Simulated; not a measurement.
# Calculated records

## HfZnB in the AlB2 type: electron–phonon coupling and resistivity

The structure is hexagonal, space group P-6m2 (No. 187). The conventional cell has a = 3.586 Å, b = 3.586 Å, c = 3.519 Å, α = 90.00°, β = 90.00°, γ = 120.00°. Hf has 6 B at 2.72 Å and 6 Zn at 2.72 Å nearest. Nearest to B lie 3 Zn at 2.07 Å and 6 Hf at 2.72 Å. Zn has 3 B at 2.07 Å and 6 Hf at 2.72 Å nearest. Farther neighbours are not listed.

```yaml
method: DFT PBEsol, scalar-relativistic, plane waves, PAW; PAW set soft_1
program: unnamed code
settings_of_one_run: cutoff 420 eV, 9×9×9 k-mesh, Methfessel-Paxton occupations, smearing width 0.2 eV, 18×18×12 scattering mesh, 3×3×3 q-mesh, PAW set soft 1
cost: 9 runs, 31 min in all on 4 threads of Arm Neoverse V2, shared host (the runs of this entry)
notes: The structure was built from a prototype and need not be the compound’s stable phase. The resistivity is not converged: the component that moves most changes by 12 % between the two finest meshes at 300 K. No spin–orbit coupling, which matters for Hf. The structure is a hand-built model. The imaginary mode of the coarsest meshes is gone at the same wavevector on the finer ones. In the run quoted no mode is imaginary at the wavevectors of the 3×3×3 mesh; another run of the session found or stopped at an imaginary mode. Only scattering by harmonic phonons counts; impurities, grain boundaries and thermal expansion are left out. The structure was built by hand as an ordered model, and its stability against other phases was not tested.
run: PBEsol, q 3×3×3, k 9×9×9, scattering 18×18×12
coupling_constant_lambda: 0.619
log_mean_phonon_energy_omega_log: 16.5 meV
states_at_the_fermi_level: 0.529 states/eV/spin/cell
resistivity_at_300_k: 20.6, 20.6, 30.5 μΩ cm (xx, yy, zz)
drude_plasma_energy: 5.89, 5.89, 5.03 eV (xx, yy, zz)
resistivity_times_mean_free_path: 9.88, 9.88, 12.6 × 10⁻¹⁶ Ω m² (xx, yy, zz)
hall_coefficient_at_300_k: 11, 11, 25 (field along x, y, z) × 10⁻¹¹ m³/C
change_between_its_two_finest_scattering_meshes: λ 2 %, resistivity at 300 K 12 %
time_of_that_run: 20 min
```

On the last rung that gave a resistivity at the base settings (q 3×3×3, k 9×9×9, scattering 18×18×12), HfZnB in the AlB2 type has λ = 0.62 and a phonon-limited resistivity of 23.9 μΩ cm at 300 K.

[Logs are printed without paths, hosts, clocks, repeated set-up lines and the standing remarks that a program may print on its own settings, such as how far it seeks lower states.]

[Hosts, paths, dates, database ids (printed as entryN), source tags and the programs' standing remarks are cut or masked in the printed files.]
